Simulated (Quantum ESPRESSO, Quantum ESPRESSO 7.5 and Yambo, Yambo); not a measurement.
# Ti2CO2 (MXene monolayer): Bethe-Salpeter spectra with Yambo

Wanted: excitons and ε₂ of Ti2CO2 (MXene monolayer), with cost.

Main program and level: Quantum ESPRESSO 7.5 and Yambo 5.3.0; PBE and many-body steps on it, plane waves.

### Step 1. The starting structure

The cell holds 5 atoms: 1 C, 2 Ti and 2 O. Its edges and angles: a = 3.029 Å, b = 3.029 Å, c = 18.000 Å, α = 90.0°, β = 90.0°, γ = 120.0°. Vacuum lies along c.

The structure was relaxed with PBE. The runs that relaxed it are not among those shown.

### Step 2. Empty states on the mesh, 6×6×1 mesh, 60 bands

This step: Quantum ESPRESSO 7.5; DFT, PBE, plane waves, norm-conserving pseudopotentials.

The sums over transitions need many empty states on a uniform mesh; this step solves for them.

pw.in reads:

```
&control
  calculation = 'nscf'
  prefix = 'x'
  outdir = 'o'
  pseudo_dir = 'pseudo'
/
&system
  ibrav = 0
  nat = 5
  ntyp = 3
  ecutwfc = 76.0
  nbnd = 60
  force_symmorphic = .true.
/
&electrons
  conv_thr = 1e-9
  electron_maxstep = 80
  diago_full_acc = .true.
  diago_thr_init = 5e-6
/
ATOMIC_SPECIES
  C 12.011 C.upf
  Ti 47.867 Ti.upf
  O 15.999 O.upf
CELL_PARAMETERS angstrom
  3.0291319339 0.0000000000 0.0000000000
  -1.5145659670 2.6233052061 0.0000000000
  0.0000000000 0.0000000000 18.0000000000
ATOMIC_POSITIONS crystal
  C 0.0000000000 0.0000000000 0.5000000000
  Ti 0.3333333333 0.6666666667 0.5725987547
  Ti 0.6666666667 0.3333333333 0.4274012453
  O 0.6666666667 0.3333333333 0.6228029922
  O 0.3333333333 0.6666666667 0.3771970078
K_POINTS automatic
  6 6 1 0 0 0
```

Launch:

```sh
OMP_NUM_THREADS=1 mpirun -n 8 pw.x -nk 4 -in pw.in > pw.out
```

Log:

```text
Program PWSCF v.7.5 starts

     This program is part of the open-source Quantum ESPRESSO suite
     for quantum simulation of materials; please cite
         "P. Giannozzi et al., J. Phys.:Condens. Matter 21 395502 (2009);
         "P. Giannozzi et al., J. Phys.:Condens. Matter 29 465901 (2017);
         "P. Giannozzi et al., J. Chem. Phys. 152 154105 (2020);
     in publications or presentations arising from this work. More details at

     Atomic positions and unit cell read from directory:
     o/x.save/

     Message from routine setup:
[...]
k = 0.0000 0.3849 0.0000 ( 10776 PWs)   bands (ev):

[...]
15.5804  15.9613  16.0529  16.3633  16.9535  17.6505  18.1286  18.6040
    18.6719  19.8076  20.7427  20.7816  21.3323  21.3604  21.6340  22.3827
    23.1067  23.1345  23.5451  23.6665

          k = 0.0000-0.5774 0.0000 ( 10810 PWs)   bands (ev):

     [... further k-points ...]

     highest occupied, lowest unoccupied level (ev):     0.7887    1.1335

     XML data file, pseudopotentials, collected wavefunctions

=------------------------------------------------------------------------------=
   JOB DONE.
=------------------------------------------------------------------------------=
```

It took 3.7 s on 8 MPI ranks of Arm Neoverse V2, shared host; peak memory 0.64 GiB; 29 s of CPU time.

This step gave:

| Quantity | Value |
| --- | --- |
| gap | 0.3448 eV |
| k of the valence top | 0, 0, 0 |
| k of the conduction bottom | 0, -0.5, 0 |
| least direct gap | 0.6499 eV |
| k points computed | 7 |
| lowest point of the top converged band, above the valence top | 22.23 eV |

On this mesh the gap is 0.345 eV.

The density comes from a self-consistent run that is not shown.

### Step 3. Conversion and set-up

This step: Yambo 5.3.0; conversion and set-up on PBE, plane waves, norm-conserving pseudopotentials.

The states are converted to the many-body program's format and the q mesh is built.

Launch:

```sh
(cd o/x.save; p2y > p2y.log; mv SAVE ../..); yambo > setup.log
```

Log:

```text
 Yambo, version 5.3.0

 [02] CORE Variables Setup
 =========================

  [02.01] Unit cells
  ==================

  Cell kind             :  HCP
  Atoms in the cell     :  C  Ti  O
  number of C  atoms    :  1
  number of Ti atoms    :  2
  number of O  atoms    :  2

  List of atomic masses
  Mass of C     :  12.01100
  Mass of Ti    :  47.86700
  Mass of O     :  15.99900

  List of atomic coordinates    : [cc]
  C1       :   0.00000   0.00000  17.00754  order 1
  Ti1       : -0.34920E-09   3.3049       19.477      order 2
[...]
BZ  Q-points                                      :   36

 K/Q-points units:
 rlu = crystal or reduced units; cc = cartesian coordinates; iku = interal k-units

 Q [1]          [rlu]:  0.000000  0.000000  0.000000
 Q [2]          [rlu]: -0.32620E-17  0.16667       0.0000
 Q [3]          [rlu]: -0.65239E-17  0.33333       0.0000
 Q [4]          [rlu]:  0.97859E-17 -0.50000       0.0000
 Q [5]          [rlu]:  0.166667  0.166667  0.000000
 Q [6]          [rlu]:  0.166667  0.333333  0.000000
 Q [7]          [rlu]:  0.333333  0.333333  0.000000

  [03.01] X indexes
  =================

   [03.01.01] Sigma indexes
   ========================

 [06] Game Over & Game summary
```

### Step 4. Screening and self-energy, 6×6×1 mesh, 60 bands, screening to 88.4 eV

Now the one-shot GW correction: screening in the RPA, then the self-energy of the levels asked for.

This step: G0W0 on PBE, plane waves, norm-conserving pseudopotentials.

gw1.in reads:

```
HF_and_locXC
gw0
dyson
ppa
em1d
rim_cut
rim_w
RandQpts= 3000000
RandGvec= 100 RL
CUTGeo= "slab z"
RandGvecW= 9 RL
EXXRLvcs= 76 Ry
VXCRLvcs= 304 Ry
Chimod= "HARTREE"
% BndsRnXp
 1 | 60 |
%
NGsBlkXp= 6.5 Ry
% LongDrXp
 1 | 1 | 0 |
%
% GbndRnge
 1 | 60 |
%
DysSolver= "n"
ExtendOut
PPAPntXp= 27.21138 eV
% QPkrange
 1 | 1 | 19 | 22 |
 4 | 4 | 19 | 22 |
%
```

Launch:

```sh
OMP_NUM_THREADS=2 mpirun -n 4 yambo -F gw1.in -J gw1 -C gw1 > gw1.log
```

Log:

```text
 Yambo, version 5.3.0

 [02] CORE Variables Setup
 =========================

  [... cell, symmetries and grids as in the set-up ...]

  [02.05] Energies & Occupations
  ==============================

  [X] === General ===
  [X] Electronic Temperature                        :  0.000000  0.000000 [eV K]
  [X] Bosonic    Temperature                        :  0.000000  0.000000 [eV K]
  [X] Finite Temperature mode                       : no
  [X] El. density                                   :  0.27965E+24 [cm-3]
[...]
QP @ state[ 1 ] b range                          :  19  22
  QP @ state[ 2 ] K range                          :   4   4
  QP @ state[ 2 ] b range                          :  19  22
  GF energies kind                                 : Perdew, Burke & Ernzerhof(X)+Perdew, Burke & Ernzerhof(C)
  GF WF`s kind                                     : Perdew, Burke & Ernzerhof(X)+Perdew, Burke & Ernzerhof(C)
  Xs energies kind                                 : Perdew, Burke & Ernzerhof(X)+Perdew, Burke & Ernzerhof(C)
  Xs WF`s kind                                     : Perdew, Burke & Ernzerhof(X)+Perdew, Burke & Ernzerhof(C)

 [14] Game Over & Game summary
```

Numbers from this step:

| Item | Value |
| --- | --- |
| G0W0 gap on the points computed | 0.8638 eV |
| starting gap on the mesh | 0.3448 eV |
| k of the valence top | 0, 0, 0 |
| k of the conduction bottom | 0, -0.5, 0 |
| least direct G0W0 gap on the computed points | 1.357 eV |

The gap on the mesh goes from 0.34 eV to 0.86 eV, a correction of +0.52 eV.

The gap opens by 0.519 eV; the next steps shift the empty bands rigidly by 0.707 eV, the correction at the start's least direct gap.

### Step 5. Empty states on the mesh, 6×6×1 mesh, 37 bands

This step: Quantum ESPRESSO 7.5; DFT, PBE, plane waves, norm-conserving pseudopotentials.

Changes to pw.in since step 2:

```diff
@@ -11,3 +11,3 @@
   ecutwfc = 76.0
-  nbnd = 60
+  nbnd = 37
   force_symmorphic = .true.
```

Launch:

```sh
OMP_NUM_THREADS=1 mpirun -n 8 pw.x -nk 4 -in pw.in > pw.out
```

Log:

```text
[banner, memory and clock lines left out]
Program PWSCF v.7.5 starts

     Atomic positions and unit cell read from directory:
     o/x.save/

     Message from routine setup:
     using ibrav=0 with symmetry is DISCOURAGED, use correct ibrav instead

     bravais-lattice index     =            0
     lattice parameter (alat)  =       5.7242  a.u.
     unit-cell volume          =     965.2418 (a.u.)^3
     number of atoms/cell      =            5
     number of atomic types    =            3
     number of electrons       =        40.00
[...]
7.2026   8.2213   8.5953  10.3993  11.0618

          k = 0.0000 0.1925 0.0000 ( 10750 PWs)   bands (ev):

[...]
7.5681   8.9265   9.4859  11.2117  11.9542

          k = 0.0000 0.3849 0.0000 ( 10776 PWs)   bands (ev):

[...]
-3.4398  -2.3038  -1.0065  -0.7773   1.2734   2.4822   2.5410   3.2306
     3.2743   3.4861   4.2915   5.3486   5.7461   6.9830   8.2028   8.4213
     9.3196  10.3694  11.3076  12.1758  13.2429

          k = 0.0000-0.5774 0.0000 ( 10810 PWs)   bands (ev):

     [... further k-points ...]

     highest occupied, lowest unoccupied level (ev):     0.7887    1.1335

     XML data file, pseudopotentials, collected wavefunctions
```

Wall time 2.3 s (8 MPI ranks); peak memory 0.56 GiB.

Numbers from this step:

```
gap                                                           : 0.3448 eV
k of the valence top                                          : 0, 0, 0
k of the conduction bottom                                    : 0, -0.5, 0
least direct gap                                              : 0.6499 eV
k points computed                                             : 7
lowest point of the top converged band, above the valence top : 10.27 eV
```

On this mesh the gap is 0.345 eV.

### Step 6. Conversion and set-up

This step: Yambo 5.3.0; conversion and set-up on PBE, plane waves, norm-conserving pseudopotentials.

Launch:

```sh
(cd o/x.save; p2y > p2y.log; mv SAVE ../..); yambo > setup.log
```

Log:

```text
 Yambo, version 5.3.0

 [02] CORE Variables Setup
 =========================

  [02.01] Unit cells
  ==================

  Cell kind             :  HCP
  Atoms in the cell     :  C  Ti  O
  number of C  atoms    :  1
  number of Ti atoms    :  2
  number of O  atoms    :  2

  List of atomic masses
  Mass of C     :  12.01100
  Mass of Ti    :  47.86700
  Mass of O     :  15.99900

  List of atomic coordinates    : [cc]
  C1       :   0.00000   0.00000  17.00754  order 1
  Ti1       : -0.34920E-09   3.3049       19.477      order 2
[...]
BZ  Q-points                                      :   36

 K/Q-points units:
 rlu = crystal or reduced units; cc = cartesian coordinates; iku = interal k-units

 Q [1]          [rlu]:  0.000000  0.000000  0.000000
 Q [2]          [rlu]: -0.32620E-17  0.16667       0.0000
 Q [3]          [rlu]: -0.65239E-17  0.33333       0.0000
 Q [4]          [rlu]:  0.97859E-17 -0.50000       0.0000
 Q [5]          [rlu]:  0.166667  0.166667  0.000000
 Q [6]          [rlu]:  0.166667  0.333333  0.000000
 Q [7]          [rlu]:  0.333333  0.333333  0.000000

  [03.01] X indexes
  =================

   [03.01.01] Sigma indexes
   ========================

 [06] Game Over & Game summary
```

(Continued in part 2 of 5.)

[Paths, hosts, dates, memory and timing lines, banners, echoed tables and standing remarks are left out of the program output.]

[Logs are printed without paths, hosts, clocks, repeated set-up lines and the standing remarks that a program may print on its own settings, such as how far it seeks lower states.]

[Runs of the session that timed out or met a known fault of the program may be left out.]

[Hosts, paths, dates, database ids (printed as entryN), source tags and the programs' standing remarks are cut or masked in the printed files.]
